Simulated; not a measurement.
# Settings and their price: liquid hydrogen fluoride at 273 K (116 atoms)

Density of this cell: 1.00 g/cm³. The cell holds 116 atoms: 58 F and 58 H. Cell: a = 12.435 Å, b = 12.435 Å, c = 12.435 Å, α = 90.0°, β = 90.0°, γ = 90.0°. 58 hydrogen fluoride placed at random, at 1 g/cm³; overlaps pushed apart, then 10 ps at 373 K with a harmonic two-site HF with charges of 0.5 e and a 12-6 site on F. Snapshot after 20 ps at 273 K and fixed volume. The starting density is a measured one.

Geometry: as built.

Reference run: Kohn-Sham DFT, PBE, PAW (set soft_2), plane waves, cutoff 420 eV, Γ point, gaussian smearing of 0.05 eV.

```
r.m.s. force component                           : 0.7221 eV/Å
pressure                                         : 3.839 GPa
gap (highest filled to lowest empty level) : 7.176 eV
SCF cycles                                       : 9
time                                             : 9.5 s on 4 threads of AMD EPYC 9R45, shared host
```

Variants, in no order:
A. scf.initial_density.chi_scale = 0.0, scf.occupations.method = "tetrahedron", scf.occupations.width removed and total_charge = 1
B. support functions medium
C. cutoff 200 eV

**Question.** Rank the variants by how far their forces lie from the reference's, least first.

B, A, C.

| variant | Δ force, r.m.s. (meV/Å) | share of r.m.s. force (%) |
| --- | --- | --- |
| B. support functions medium | 16.6 | 2.30 |
| A. scf.initial_density.chi_scale = 0.0, scf.occupations.method = "tetrahedron", scf.occupations.width removed and total_charge = 1 | 67.1 | 9.29 |
| C. cutoff 200 eV | 1187 | 164 |

[Logs are printed without paths, hosts, clocks, repeated set-up lines and the standing remarks that a program may print on its own settings, such as how far it seeks lower states.]

[Hosts, paths, dates, database ids (printed as entryN), source tags and the programs' standing remarks are cut or masked in the printed files.]
